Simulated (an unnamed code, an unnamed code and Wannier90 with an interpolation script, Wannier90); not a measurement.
# Settings in Wannier-interpolated G0W0: SiC (F-43m), part 2 of 3

Wanted: errors and cost of interpolated bands of SiC (F-43m) under coarser or faulty settings.

Wannier90 4.0.3; maximally localised Wannier functions from the overlaps of LDA states (plane waves, PAW). Known limits of the many-body steps: not at the basis limit; coarse k mesh.

So far: The starting structure; Wannier model on 10×10×10, by Wannier90.

## Step 4: Wannier model on 10×10×10, by Wannier90

Localised functions give a small Hamiltonian that interpolates between mesh points at no cost.

File w.win:

```
num_iter = 1200
conv_tol = 1.0e-8
conv_window = 5
dis_num_iter = 4000
dis_conv_tol = 1.0e-8
dis_mix_ratio = 0.7
write_hr = true
use_ws_distance = false
num_print_cycles = 50
! dft wannier90 interface
! projections by site (counted from 0) and shell: 1 2S, 1 2P, 0 3S, 0 3P
! states of the run's bands (counted from 1): 1-11
num_bands = 11
num_wann  = 8
dis_win_min = -6.22
dis_win_max = 24.28
dis_froz_min = -6.22
dis_froz_max = 13.56
guiding_centres = true

begin unit_cell_cart
Ang
                      0.0                    2.179                    2.179
                    2.179                      0.0                    2.179
                    2.179                    2.179                      0.0
end unit_cell_cart

begin atoms_frac
Si                       0.0                      0.0                      0.0
C                       0.75                     0.75                     0.75
end atoms_frac

mp_grid = 10 10 10

[... the mesh's points ...]
```

Command:

```sh
> OMP_NUM_THREADS=1 mpirun -n 8 wannier90.x w > wannier90.x.log
```

Numbers of over 12 decimals in the logs are rounded to 6 here.

Log:

```text
[banner, memory and clock lines left out]
TEM
                                    ------

                              Lattice Vectors (Ang)
                    a_1     0.000000   2.179000   2.179000
                    a_2     2.179000   0.000000   2.179000
                    a_3     2.179000   2.179000   0.000000

                   Unit Cell Volume:      20.69196  (Ang^3)

                        Reciprocal-Space Vectors (Ang^-1)
                    b_1    -1.441759   1.441759   1.441759
                    b_2     1.441759  -1.441759   1.441759
                    b_3     1.441759   1.441759  -1.441759

 *----------------------------------------------------------------------------*
 |   Site       Fractional Coordinate          Cartesian Coordinate (Ang)     |
 +----------------------------------------------------------------------------+
 | si   1   0.00000   0.00000   0.00000   |    0.00000   0.00000   0.00000    |
 | c    1   0.75000   0.75000   0.75000   |    3.26850   3.26850   3.26850    |
 *----------------------------------------------------------------------------*
                                ------------
                                K-POINT GRID
                                ------------

             Grid size = 10 x 10 x 10      Total points = 1000

 *---------------------------------- MAIN ------------------------------------*
 |  Number of Wannier Functions               :                 8             |
 |  Number of Objective Wannier Functions     :                 8             |
 |  Number of input Bloch states              :                11             |
 |  Output verbosity (1=low, 5=high)          :                 1             |
 |  Timing Level (1=low, 5=high)              :                 1             |
[...]
Sum of centres and spreads ( 13.074000, 13.074000, 13.074000 )    13.71826890

     50    -0.111E-05     0.0004124195       13.7182688988       1.11  <-- CONV
        O_D=      0.1788312 O_OD=      4.7297957 O_TOT=     13.7182689 <-- SPRD
 Delta: O_D= -0.4424805E-04 O_OD=  0.4313463E-04 O_TOT= -0.1113422E-05 <-- DLTA

             <<<     Delta < 1.000E-08  over  5 iterations     >>>
             <<< Wannierisation convergence criteria satisfied >>>

 Final State
[...]
WF centre and spread    7  (  0.000000, -0.000000, -0.000000 )     2.45965563
  WF centre and spread    8  (  0.000000, -0.000000,  0.000000 )     2.45965563
  Sum of centres and spreads ( 13.074000, 13.074000, 13.074000 )    13.71826413

         Spreads (Ang^2)       Omega I      =     8.809642032
        ================       Omega D      =     0.178813484
                               Omega OD     =     4.729808615
    Final Spread (Ang^2)       Omega Total  =    13.718264131

 Writing checkpoint file w.chk... done

 *---------------------------------------------------------------------------*
 |                               PLOTTING                                    |
 *---------------------------------------------------------------------------*

 All done: wannier90 exiting
```

This step gave:

| Quantity | Value |
| --- | --- |
| gauge-invariant spread | 8.810 Å² |
| diagonal spread | 0.1788 Å² |
| off-diagonal spread | 4.730 Å² |
| total spread | 13.72 Å² |
| disentanglement steps | 163 |
| r.m.s. interpolation error | 0.004141 eV |
| r.m.s. error near the gap | 0.005559 eV |

Near the gap the model misses directly solved bands by 5.6 meV r.m.s. and by 26 meV at most in the window tested. This tests the starting bands, not the corrections carried with them.

Frozen up to 4.32 eV; above it the model need not follow the bands. Electronic bands along the path, in eV, zero at the valence-band top; v1 is the highest filled band, c1 the lowest empty one:

| point | v4 | v3 | v2 | v1 | c1 | c2 | c3 | c4 |
| --- | --- | --- | --- | --- | --- | --- | --- | --- |
| Γ | -15.32 | 0.00 | 0.00 | 0.00 | 6.27 | 7.20 | 7.20 | 7.20 |
| halfway | -13.71 | -3.30 | -1.94 | -1.94 | 3.97 | 7.76 | 10.44 | 10.44 |
| X | -10.22 | -7.82 | -3.19 | -3.19 | 1.32 | 4.19 | 13.82 | 13.82 |
| halfway | -10.16 | -7.66 | -4.24 | -3.04 | 2.05 | 7.05 | 13.16 | 13.38 |
| U | -10.22 | -7.28 | -5.58 | -2.60 | 3.02 | 9.05 | 11.69 | 12.35 |
| jump to K | -10.22 | -7.28 | -5.58 | -2.60 | 3.02 | 9.05 | 11.69 | 12.35 |
| halfway | -13.54 | -4.44 | -2.94 | -0.54 | 6.68 | 7.79 | 8.16 | 8.98 |
| Γ | -15.32 | 0.00 | 0.00 | 0.00 | 6.27 | 7.20 | 7.20 | 7.20 |
| halfway | -14.12 | -4.27 | -0.61 | -0.61 | 5.93 | 7.88 | 7.88 | 9.25 |
| L | -11.70 | -8.55 | -1.06 | -1.06 | 5.38 | 7.14 | 7.14 | 9.91 |
| halfway | -11.04 | -7.84 | -3.71 | -2.27 | 5.20 | 7.38 | 10.06 | 11.18 |
| W | -9.97 | -7.03 | -5.01 | -4.70 | 5.12 | 9.33 | 9.38 | 14.00 |
| halfway | -10.10 | -7.51 | -4.08 | -4.06 | 3.02 | 7.99 | 11.81 | 13.92 |
| X | -10.22 | -7.82 | -3.19 | -3.19 | 1.32 | 4.19 | 13.82 | 13.82 |

The same for Kohn-Sham, solved directly:

| point | v4 | v3 | v2 | v1 | c1 | c2 | c3 | c4 |
| --- | --- | --- | --- | --- | --- | --- | --- | --- |
| Γ | -15.32 | 0.00 | 0.00 | 0.00 | 6.27 | 7.20 | 7.20 | 7.20 |
| X | -10.22 | -7.82 | -3.19 | -3.19 | 1.32 | 4.19 | 13.82 | 13.82 |
| U | -10.22 | -7.28 | -5.57 | -2.60 | 3.04 | 7.65 | 11.70 | 12.30 |
| K | -10.22 | -7.28 | -5.57 | -2.60 | 3.04 | 7.65 | 11.70 | 12.30 |
| Γ | -15.32 | 0.00 | 0.00 | 0.00 | 6.27 | 7.20 | 7.20 | 7.20 |
| L | -11.70 | -8.55 | -1.06 | -1.06 | 5.38 | 7.14 | 7.14 | 9.91 |
| W | -9.97 | -7.04 | -5.02 | -4.71 | 5.14 | 9.33 | 9.36 | 9.62 |
| X | -10.22 | -7.82 | -3.19 | -3.19 | 1.32 | 4.19 | 13.82 | 13.82 |

The first set of electronic bands as a text plot (rows in eV, shown from -8.0 to 7.2 only):

```
    6.9 |+++      ++   +        ++++++++        ++++++
    6.2 |+++                   +     ++++++++
    5.6 |   +                                +++++++++         +
    5.0 |    ++     + +      ++                       ++++++
    4.3 |            +      +                               +   +
    3.7 |      +           +                                 +
    3.1 |       +        ++
    2.4 |        +      +                                     +
    1.8 |         ++   +                                       +
    1.2 |           +++                                         +
    0.5 |
   -0.1 |**                      **********
   -0.7 |  **                  **   *    * *****
   -1.4 |   ***              **   ***           *****
   -2.0 |      *           **    ***      *        * **
   -2.6 |    ** **      ***                         *  *
   -3.3 |      *  ******        **         *         *  *      **
   -3.9 |                      *                      *       *
   -4.5 |       *      *     ** *           *          * *****
   -5.2 |        *      **  *  *             *          ****
   -5.8 |                 **
   -6.4 |         **        ***               *
   -7.1 |           *    ***                            *****
   -7.7 |            ****                      *      **     ****
         Γ           X  U|K            Γ         L        W     X
```

## Step 5: Wannier model on 10×10×10, by the program's own minimiser

This step: maximally localised Wannier functions, LDA, plane waves, PAW.

File input.yaml:

```yaml
crystal:
  lattice:
    - [0.0, 2.179, 2.179]
    - [2.179, 0.0, 2.179]
    - [2.179, 2.179, 0.0]
  atoms:
    - { symbol: Si, position: [0.0, 0.0, 0.0] }
    - { symbol: C, position: [0.75, 0.75, 0.75] }
kpoints:
  mp_grid: { grid: [10, 10, 10] }
hamiltonian:
  xc: lda
scf:
  occupations: { method: fixed }
  n_extra_bands: 30
output:
  wannier:
    kmesh: [10, 10, 10]
    projections:
      - { species: C, l: s, shell: 2 }
      - { species: C, l: p, shell: 2 }
      - { species: Si, l: s, shell: 3 }
      - { species: Si, l: p, shell: 3 }
    minimise: true
    write_hr: true
    seedname: w
    conv_tol: 1.0e-06
    max_iter: 20000
    stability_check: false
    disentanglement:
      window: [-6.22, 24.28]
      frozen_window: [-6.22, 13.56]
      conv_tol: 1.0e-08
```

Command:

```sh
> dft run input.yaml --threads 12 --pin off --max-ram 22118MiB --backend cpu --events-out ev --progress --plain --runs-dir out
```

Log:

```text
scf.n_extra_bands = 30 over 4 filled bands (N_el = 8.0): the run solves 34 bands
Engine: dft, aarch64-unknown-linux-gnu
Pseudopotentials: kind: paw
Pseudopotential: Si, paw, valence charge 4, recommended cutoff 420 eV (normal), Si.paw
Pseudopotential: C, paw, valence charge 4, recommended cutoff 420 eV (normal), C.paw
Functional definition: SPW92
  exchange = slater_x
  correlation = pw_c
Crystal: 2 atoms, lattice volume = 20.692 Å³
Basis set: ecut = 420 eV, 411 PW (Γ)
Bands: 34, of which v1, the nominal top of the filled ones, is band 4 counted from 1 (3 counted from 0)
Symmetry: 24 space group operations
Space group: F-43m (ITA 216), of the structure as read, at distance tolerance 2.7e-5 Å
k-points: 47 of 1000 (time reversal used)
Non-local potential: Si, projectors of the file, l = 0: 2, l = 1: 2, l = 2: 2
Non-local potential: C, projectors of the file, l = 0: 2, l = 1: 2, l = 2: 1
PAW form: soft (Blöchl's): semilocal exchange-correlation on the pseudo side does not see the compensation charge
PAW frozen core: Si, regenerated for the run's functional, and the local potential with it (the file was generated under x = pbe(κ = 0.804, μ = 0.219515), c = pbe(β = 0.066725))
PAW frozen core: C, regenerated for the run's functional, and the local potential with it (the file was generated under x = pbe(κ = 0.804, μ = 0.219515), c = pbe(β = 0.066725))
PAW one-centre angular grid: Si, 110 points (default); XC on 64 Gauss nodes
PAW one-centre angular grid: C, 110 points (default); XC on 64 Gauss nodes
[...]
SCF 1 converged in 6 iterations: F = -852.194827 eV  dr2 = 9.05e-11
[...]
NSCF: frozen V_eff on 50 k-points
the Wannier pass solved 50 of the 1000 points of its mesh, and has the states at the others by symmetry: states obtained by the crystal's operations at points that were solved too leave a residual of 5.39e-13 eV (read by the count's bands and the next), within 5.56e-6 eV
SCF converged after 6 iterations
Free energy (F): -852.194827 eV
Harris-Foulkes:  -852.194827 eV  (|F-HF|=5.05e-11)
Internal energy: -852.194827 eV  (E = F + TS)
E sigma→0 (E₀):  -852.194827 eV
Fermi energy:    9.244025 eV
--- Per-component energies (eV) ---
  E_band       = 27.043698
  E_kinetic    = 135.699854
  E_local      = -106.257609  (includes V_loc(G=0)·N_el)
  E_nonlocal   = 53.909592
  E_hartree    = 31.770518
  E_xc         = -104.702941
  E_vxc        = -109.364297  (∫ρ·V_xc dr)
  E_paw        = -577.977638  (= ΣΔE_a)
  E_vpaw       = -10.484900  (= ΣTr[D̂ρ^β])
  E_aug_tail   = 0.000012  (compensation charges beyond the density's cutoff)
  E_ewald      = -284.783780
  E_core_change = 0.147163  (= ΣΔE_core)
  E_smearing   = -0.000000  (= −TS)
  E_closure    = 0.000000  (closes the sum)
  Σ components = -852.194827   (vs F -852.194827, Δ=0.00e0)
--- Band table (eV; the first three rows and the last of 47) ---
  k-point 0: bands = [-6.0747, 9.2440, 9.2440, 9.2440, 15.5111, 16.4432, 16.4432, 16.4432, ... 26 higher]
  k-point 1: bands = [-5.8787, 8.2459, 9.1096, 9.1096, 15.7288, 16.6851, 16.6851, 16.7355, ... 26 higher]
  k-point 2: bands = [-5.2987, 6.1356, 8.8015, 8.8015, 15.3977, 17.0450, 17.0450, 17.9332, ... 26 higher]
  k-point 46: bands = [-0.7549, 2.0945, 4.4221, 4.6509, 13.8663, 17.1709, 19.1833, 20.2908, ... 26 higher]
Wannier search: line search 1 of at most 20000: gauge-dependent spread (as the search counts it) 5.9316175 Å², largest recent change 7.0e-1 Å² against conv_tol 1.0e-6 Å², 0 stops escaped
```

The job ended after 3.7 s (12 threads; peak memory 0.56 GiB; 9.6 s of CPU time).

This step gave:

```
gauge-invariant spread     : 8.810 Å²
diagonal spread            : 0.1787 Å²
off-diagonal spread        : 4.729 Å²
total spread               : 13.72 Å²
least projectability       : 0.5159
localisation steps         : 56
disentanglement steps      : 128
r.m.s. interpolation error : 0.004137 eV
r.m.s. error near the gap  : 0.005554 eV
```

Near the gap the model misses directly solved bands by 5.6 meV r.m.s. and by 26 meV at most in the window tested. This tests the starting bands, not the corrections carried with them.

Frozen up to 4.32 eV; above it the model need not follow the bands. The electronic bands at the labelled points (eV, zero at the valence-band top; v1 is the highest filled band, c1 the lowest empty one):

| point | v4 | v3 | v2 | v1 | c1 | c2 | c3 | c4 |
| --- | --- | --- | --- | --- | --- | --- | --- | --- |
| Γ | -15.32 | 0.00 | 0.00 | 0.00 | 6.27 | 7.20 | 7.20 | 7.20 |
| halfway | -13.71 | -3.30 | -1.94 | -1.94 | 3.97 | 7.76 | 10.44 | 10.44 |
| X | -10.22 | -7.82 | -3.19 | -3.19 | 1.32 | 4.19 | 13.82 | 13.82 |
| halfway | -10.16 | -7.66 | -4.24 | -3.04 | 2.05 | 7.05 | 13.16 | 13.38 |
| U | -10.22 | -7.28 | -5.58 | -2.60 | 3.02 | 9.05 | 11.69 | 12.35 |
| jump to K | -10.22 | -7.28 | -5.58 | -2.60 | 3.02 | 9.05 | 11.69 | 12.35 |
| halfway | -13.54 | -4.44 | -2.94 | -0.54 | 6.68 | 7.79 | 8.16 | 8.98 |
| Γ | -15.32 | 0.00 | 0.00 | 0.00 | 6.27 | 7.20 | 7.20 | 7.20 |
| halfway | -14.12 | -4.27 | -0.61 | -0.61 | 5.93 | 7.89 | 7.89 | 9.25 |
| L | -11.70 | -8.55 | -1.06 | -1.06 | 5.38 | 7.14 | 7.14 | 9.91 |
| halfway | -11.04 | -7.84 | -3.71 | -2.27 | 5.20 | 7.38 | 10.06 | 11.18 |
| W | -9.97 | -7.03 | -5.01 | -4.70 | 5.12 | 9.33 | 9.38 | 14.00 |
| halfway | -10.10 | -7.51 | -4.08 | -4.06 | 3.02 | 7.99 | 11.81 | 13.92 |
| X | -10.22 | -7.82 | -3.19 | -3.19 | 1.32 | 4.19 | 13.82 | 13.82 |

The same for Kohn-Sham, solved directly:

(Unchanged from step 4.)

The first set of electronic bands as a text plot (rows in eV, shown from -8.0 to 7.2 only):

```
    6.9 |+++      ++   +        ++++++++        ++++++
    6.2 |+++                   +     ++++++++
    5.6 |   +                                +++++++++         +
    5.0 |    ++     + +      ++                       ++++++
    4.3 |            +      +                               +   +
    3.7 |      +           +                                 +
    3.1 |       +        ++
    2.4 |        +      +                                     +
    1.8 |         ++   +                                       +
    1.2 |           +++                                         +
    0.5 |
   -0.1 |**                      **********
   -0.7 |  **                  **   *    * *****
   -1.4 |   ***              **   ***           *****
   -2.0 |      *           **    ***      *        * **
   -2.6 |    ** **      ***                         *  *
   -3.3 |      *  ******        **         *         *  *      **
   -3.9 |                      *                      *       *
   -4.5 |       *      *     ** *           *          * *****
   -5.2 |        *      **  *  *             *          ****
   -5.8 |                 **
   -6.4 |         **        ***               *
   -7.1 |           *    ***                            *****
   -7.7 |            ****                      *      **     ****
         Γ           X  U|K            Γ         L        W     X
```

[end of part 2 of 3]

[Paths, hosts, dates, memory and timing lines, banners, echoed tables and standing remarks are left out of the program output.]

[Logs are printed without paths, hosts, clocks, repeated set-up lines and the standing remarks that a program may print on its own settings, such as how far it seeks lower states.]

[Runs of the session that timed out or met a known fault of the program may be left out.]

[Hosts, paths, dates, database ids (printed as entryN), source tags and the programs' standing remarks are cut or masked in the printed files.]
